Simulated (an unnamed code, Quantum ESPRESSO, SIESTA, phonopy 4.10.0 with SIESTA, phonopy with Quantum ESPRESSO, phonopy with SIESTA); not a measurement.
# Rb3TeH (Pm-3m): converging finite-displacement phonons, part 3 of 3

Aim: how the phonons of Rb3TeH (Pm-3m) from displaced cells move with one setting.

Quantum ESPRESSO 7.5; DFT LDA, plane waves, GBRV ultrasoft pseudopotentials (first level; the others are named where they enter).

So far, highest optical zone-centre mode (no LO-TO term) (cm⁻¹): step 5 (force constants by phonopy, Quantum ESPRESSO LDA (own cell)) 135; step 7 (force constants by phonopy, shift 0.02 Å) 159; step 10 (from forces to phonons, shift 0.001 Å) 159; step 13 (from forces to phonons, shift 0.005 Å) 159; step 16 (force constants by phonopy, shift 0.05 Å) 160.

The structure was built from a prototype and need not be the compound's stable phase.

**19. From forces to phonons, shift 0.1 Å**

Level of this step: DFT LDA, numerical atomic orbitals (DZP), PseudoDojo norm-conserving pseudopotentials converted to PSML (phonopy 4.10.0 with SIESTA).

File phonons.py:

```python
import numpy as np
import phonopy

ph = phonopy.load('phonopy_disp.yaml', produce_fc=False, is_nac=False)
f = np.load('forces.npy')
ph.forces = f - f.mean(axis=1, keepdims=True)
ph.produce_force_constants()
ph.symmetrize_force_constants()
ph.run_qpoints([[0, 0, 0]])
print('THz', np.round(ph.qpoints.frequencies[0], 3))
ph.set_irreps([0, 0, 0], degeneracy_tolerance=0.05)
ph.show_irreps()
```

Started as:

```bash
$ python phonons.py
```

The log of the run:

```text
THz [-6.755 -6.755 -6.755 -1.523 -1.523 -1.523 -0.    -0.     0.     1.973
  1.973  1.973  4.804  4.804  4.804]

-------------------------------
  Irreducible representations
-------------------------------
q-point: [0. 0. 0.]
Point group: m-3m
Point group at q-point: m-3m

Original rotation matrices:

     1         2         3         4         5         6
 --------  --------  --------  --------  --------  --------
  1  0  0  -1  0  0   0 -1  0   0  1  0  -1  0  0   1  0  0
  0  1  0   0 -1  0   1  0  0  -1  0  0   0 -1  0   0  1  0
  0  0  1   0  0 -1   0  0  1   0  0 -1   0  0  1   0  0 -1

     7         8         9        10        11        12
 --------  --------  --------  --------  --------  --------
[...]
13        14        15        16        17        18
 --------  --------  --------  --------  --------  --------
[...]
37        38        39        40        41        42
[...]
43        44        45        46        47        48
[...]
Transformation matrix:

 1.000  0.000  0.000
 0.000  1.000  0.000
[...]
C2        sgd       C3        S6        C4        S4
[...]
C3        S6        C2        sgd       C3        S6
[...]
C4        S4        C3        S6        C4        S4
[...]
C3        S6        C2        sgd       C3        S6
 --------  --------  --------  --------  --------  --------
[...]
C2        sgd       C3        S6        C4        S4
 --------  --------  --------  --------  --------  --------
[...]
0  0 -1   0  0  1   0  0 -1   0  0  1   0  0 -1   0  0  1
  0 -1  0   0  1  0  -1  0  0   1  0  0   0  1  0   0 -1  0

Character table:

  1 (  -6.755): T1u
    ( 3,   0.0) ( 3, 180.0) ( 1,   0.0) ( 1, 180.0) ( 1, 180.0) ( 1,   0.0)
    ( 1,   0.0) ( 1, 180.0) ( 1, 180.0) ( 1,   0.0) ( 1, 180.0) ( 1,   0.0)
    ( 1, 180.0) ( 1,   0.0) ( 1, 180.0) ( 1,   0.0) ( 0,   0.0) ( 0,   0.0)
[...]
4 (  -1.523): T2u
[...]
7 (  -0.000): T1u
[...]
10 (   1.973): T1u
[...]
13 (   4.804): T1u
[...]
( 0,   0.0) ( 0,   0.0) ( 1, 180.0) ( 1,   0.0) ( 0,   0.0) ( 0,   0.0)
    ( 1, 180.0) ( 1,   0.0) ( 0,   0.0) ( 0,   0.0) ( 1,   0.0) ( 1, 180.0)
```

The highest optical mode goes from 135 cm⁻¹ in the first run to 160 cm⁻¹ in the same cell.

**20. The two compared: Quantum ESPRESSO LDA GBRV ultrasoft 40 (own cell) and SIESTA LDA DZP, shift 0.1 A**

Numbers from this step:

* root-mean-square difference: 20.59 cm⁻¹
* largest difference: 26.17 cm⁻¹

Optical modes, paired by symmetry label. Frequencies side by side, by row:

```
q (reciprocal lattice)  mode  Quantum ESPRESSO LDA GBRV ultrasoft 40 (own cell) (cm⁻¹)  SIESTA LDA DZP, shift 0.1 A (cm⁻¹)
                 0 0 0     1                                                    -242.5                              -225.3
                 0 0 0     2                                                    -242.5                              -225.3
                 0 0 0     3                                                    -242.5                              -225.3
                 0 0 0     4                                                    -24.64                              -50.81
                 0 0 0     5                                                    -24.64                              -50.81
                 0 0 0     6                                                    -24.64                              -50.81
                 0 0 0    10                                                      57.6                                65.8
                 0 0 0    11                                                      57.6                                65.8
                 0 0 0    12                                                      57.6                                65.8
                 0 0 0    13                                                     134.8                               160.2
                 0 0 0    14                                                     134.8                               160.2
                 0 0 0    15                                                     134.8                               160.2
```

The largest difference on the solved modes is 26.2 cm⁻¹, 11 % of the first level's largest frequency in size, on a mode that goes from 25i to 51i cm⁻¹.

**21. Displaced cells, shift 0.2 Å**

File forces.py:

```python
import os
import numpy as np
from ase.io import read, write
from ase.units import Rydberg
from ase.calculators.siesta import Siesta
from ase.calculators.siesta.parameters import Species
from glob import glob

def calculator(label):
    return Siesta(label='siesta', directory=label, command='mpirun -n 4 siesta < PREFIX.fdf > PREFIX.out', xc='PW92', basis_set='DZP',
                  energy_shift=0.005 * Rydberg, mesh_cutoff=800 * Rydberg, spin='non-polarized', pseudo_path=os.path.abspath('pseudo'), symlink_pseudos=True,
                  species=[Species(symbol=e, basis_set='DZP', pseudopotential=e + '.psml') for e in ['H', 'Te', 'Rb']],
                  fdf_arguments={'kgrid.MonkhorstPack': ['4 0 0 0.0', '0 4 0 0.0', '0 0 4 0.0'], 'SCF.DM.Tolerance': 1e-6, 'MaxSCFIterations': 200, 'SCF.MustConverge': True,
                                 'ElectronicTemperature': '0.01 eV', 'SCF.Mixer.Weight': 0.2, 'SCF.Mixer.History': 8, 'Diag.ParallelOverK': True,
                                 'Grid.CellSampling': ['0.5 0.5 0.0', '0.5 0.0 0.5', '0.0 0.5 0.5']})

forces = []
for name in sorted(glob('POSCAR-*')):
    atoms = read(name, format='vasp')
    atoms.calc = calculator(name.replace('POSCAR', 'disp'))
    forces.append(atoms.get_forces())
    print(name, 'energy', round(atoms.get_potential_energy(), 6), 'eV  largest force', round(float(abs(forces[-1]).max()), 5), 'eV/A', flush=True)
np.save('forces.npy', np.array(forces))
```

File POSCAR:

```
H  Te Rb
 1.0000000000000000
     6.7131289000000027    0.0000000000000000    0.0000000000000000
     0.0000000000000000    6.7131289000000027    0.0000000000000000
     0.0000000000000000    0.0000000000000000    6.7131289000000027
 H   Te  Rb 
   1   1   3
Direct
  0.0000000000000000  0.0000000000000000  0.0000000000000000
  0.5000000000000000  0.5000000000000000  0.5000000000000000
  0.5000000000000000  0.5000000000000000  0.0000000000000000
  0.5000000000000000  0.0000000000000000  0.5000000000000000
  0.0000000000000000  0.5000000000000000  0.5000000000000000
```

File displace.py:

```python
import phonopy
from phonopy.interface.calculator import read_crystal_structure, write_supercells_with_displacements

cell, info = read_crystal_structure('POSCAR', interface_mode='vasp')
ph = phonopy.Phonopy(cell, supercell_matrix=[1, 1, 1], primitive_matrix='P')
ph.generate_displacements(distance=0.2)
write_supercells_with_displacements('vasp', ph.supercell, ph.supercells_with_displacements)
ph.save('phonopy_disp.yaml')
print(len(ph.supercells_with_displacements), 'displaced supercells of', len(ph.supercell), 'atoms')
```

Started as:

```bash
$ python displace.py
$ python forces.py
```

The log of the run:

```text
POSCAR-001 energy -5074.856152 eV  largest force 0.05572 eV/A
POSCAR-002 energy -5074.755165 eV  largest force 1.00336 eV/A
POSCAR-003 energy -5074.805426 eV  largest force 0.73899 eV/A
```

The largest force components lie between 0.056 and 1.0 eV/Å.

**22. Force constants by phonopy, shift 0.2 Å**

phonons.py is that of step 19.

Started as:

```bash
$ python phonons.py
```

The log of the run:

```text
THz [-6.738 -6.738 -6.738 -1.511 -1.511 -1.511 -0.    -0.     0.     1.987
  1.987  1.987  4.872  4.872  4.872]

-------------------------------
  Irreducible representations
-------------------------------
q-point: [0. 0. 0.]
Point group: m-3m
Point group at q-point: m-3m

Original rotation matrices:

     1         2         3         4         5         6
 --------  --------  --------  --------  --------  --------
  1  0  0  -1  0  0   0 -1  0   0  1  0  -1  0  0   1  0  0
  0  1  0   0 -1  0   1  0  0  -1  0  0   0 -1  0   0  1  0
  0  0  1   0  0 -1   0  0  1   0  0 -1   0  0  1   0  0 -1

     7         8         9        10        11        12
 --------  --------  --------  --------  --------  --------
[...]
13        14        15        16        17        18
 --------  --------  --------  --------  --------  --------
[...]
37        38        39        40        41        42
[...]
43        44        45        46        47        48
[...]
Transformation matrix:

 1.000  0.000  0.000
 0.000  1.000  0.000
[...]
C2        sgd       C3        S6        C4        S4
[...]
C3        S6        C2        sgd       C3        S6
[...]
C4        S4        C3        S6        C4        S4
[...]
C3        S6        C2        sgd       C3        S6
 --------  --------  --------  --------  --------  --------
[...]
C2        sgd       C3        S6        C4        S4
 --------  --------  --------  --------  --------  --------
[...]
0  0 -1   0  0  1   0  0 -1   0  0  1   0  0 -1   0  0  1
  0 -1  0   0  1  0  -1  0  0   1  0  0   0  1  0   0 -1  0

Character table:

  1 (  -6.738): T1u
    ( 3,   0.0) ( 3, 180.0) ( 1,   0.0) ( 1, 180.0) ( 1, 180.0) ( 1,   0.0)
    ( 1,   0.0) ( 1, 180.0) ( 1, 180.0) ( 1,   0.0) ( 1, 180.0) ( 1,   0.0)
    ( 1, 180.0) ( 1,   0.0) ( 1, 180.0) ( 1,   0.0) ( 0,   0.0) ( 0,   0.0)
[...]
4 (  -1.511): T2u
[...]
7 (  -0.000): T1u
[...]
10 (   1.987): T1u
[...]
13 (   4.872): T1u
[...]
( 0,   0.0) ( 0,   0.0) ( 1, 180.0) ( 1,   0.0) ( 0,   0.0) ( 0,   0.0)
    ( 1, 180.0) ( 1,   0.0) ( 0,   0.0) ( 0,   0.0) ( 1,   0.0) ( 1, 180.0)
```

The highest optical mode goes from 135 cm⁻¹ in the first run to 162 cm⁻¹ in the same cell.

**23. The two compared: Quantum ESPRESSO LDA GBRV ultrasoft 40 (own cell) and SIESTA LDA DZP, shift 0.2 A**

Worked out from the results:

```
root-mean-square difference : 21.35 cm⁻¹
largest difference          : 27.72 cm⁻¹
```

Optical modes, paired by symmetry label. Frequencies side by side, by row:

| q (reciprocal lattice) | mode | Quantum ESPRESSO LDA GBRV ultrasoft 40 (own cell) (cm⁻¹) | SIESTA LDA DZP, shift 0.2 A (cm⁻¹) |
| --- | --- | --- | --- |
| 0 0 0 | 1 | -242.5 | -224.8 |
| 0 0 0 | 2 | -242.5 | -224.8 |
| 0 0 0 | 3 | -242.5 | -224.8 |
| 0 0 0 | 4 | -24.64 | -50.4 |
| 0 0 0 | 5 | -24.64 | -50.4 |
| 0 0 0 | 6 | -24.64 | -50.4 |
| 0 0 0 | 10 | 57.6 | 66.3 |
| 0 0 0 | 11 | 57.6 | 66.3 |
| 0 0 0 | 12 | 57.6 | 66.3 |
| 0 0 0 | 13 | 134.8 | 162.5 |
| 0 0 0 | 14 | 134.8 | 162.5 |
| 0 0 0 | 15 | 134.8 | 162.5 |

The largest difference on the solved modes is 27.7 cm⁻¹, 11 % of the first level's largest frequency in size, on a mode that goes from 135 to 162 cm⁻¹.

**24. All levels side by side**

Results are set side by side.

Optical modes at the zone centre, no LO-TO term. Levels:

```
                                            level  volume (Å³/atom)  highest (cm⁻¹)  median (cm⁻¹)  lowest optical (cm⁻¹)  imaginary modes
Quantum ESPRESSO LDA GBRV ultrasoft 40 (own cell)             60.51           134.8           16.5                 -242.5                6
                     SIESTA LDA DZP, shift 0.02 A             60.51           159.1            7.6                 -225.5                6
                    SIESTA LDA DZP, shift 0.001 A             60.51           158.8            7.2                   -226                6
                    SIESTA LDA DZP, shift 0.005 A             60.51           158.9            7.6                 -225.3                6
                     SIESTA LDA DZP, shift 0.05 A             60.51           159.8            7.6                 -225.4                6
                      SIESTA LDA DZP, shift 0.1 A             60.51           160.2            7.5                 -225.3                6
                      SIESTA LDA DZP, shift 0.2 A             60.51           162.5            7.9                 -224.8                6
```

The highest mode spans 134.8 to 162.5 cm⁻¹ over the rows.

**25. Summary of results**

```json
{
  "space group after relaxation": "Pm-3m",
  "highest and lowest optical mode, Quantum ESPRESSO LDA GBRV ultrasoft 40 (own cell)": "135 and -242 cm⁻¹",
  "highest and lowest optical mode, SIESTA LDA DZP, shift 0.02 A": "159 and -226 cm⁻¹",
  "highest and lowest optical mode, SIESTA LDA DZP, shift 0.001 A": "159 and -226 cm⁻¹",
  "highest and lowest optical mode, SIESTA LDA DZP, shift 0.005 A": "159 and -225 cm⁻¹",
  "highest and lowest optical mode, SIESTA LDA DZP, shift 0.05 A": "160 and -225 cm⁻¹",
  "highest and lowest optical mode, SIESTA LDA DZP, shift 0.1 A": "160 and -225 cm⁻¹",
  "highest and lowest optical mode, SIESTA LDA DZP, shift 0.2 A": "162 and -225 cm⁻¹",
  "highest optical zone-centre mode (no LO-TO term) (first level)": "134.8 cm⁻¹"
}
```

In words: Beside shift 0.02 A, shift 0.001 A, shift 0.005 A, shift 0.05 A and shift 0.1 A hold all modes within the tolerance of 2 cm⁻¹, while shift 0.2 A moves one by 3.4 cm⁻¹. Against the plane-wave reference shift 0.02 A misses by 8.3 % of its largest frequency in size (root mean square), an offset that the series doesn't resolve (program, basis, potentials). With Quantum ESPRESSO LDA the optical modes of Rb3TeH at the zone centre run from 242i to 135 cm⁻¹, so the structure is a saddle point at this level. Without the LO-TO term the highest polar mode is the transverse one. Every level has imaginary modes at the zone centre, so this structure is a saddle point. All members share one cell. Only the limit of small shifts gives harmonic frequencies; anharmonic terms grow as the square of the shift, soonest in soft modes. Linewidths and thermal expansion are left out. Spin-orbit coupling is left out, which can matter for the heavy elements here. The unnamed code's run uses PAW files made for PBE under another functional. The structure is a hypothetical one, built on a prototype.

[Host names and launcher messages were left out of these logs when they were recorded.]

[Logs are printed without paths, hosts, clocks, repeated set-up lines and the standing remarks that a program may print on its own settings, such as how far it seeks lower states.]

[Hosts, paths, dates, database ids (printed as entryN), source tags and the programs' standing remarks are cut or masked in the printed files.]
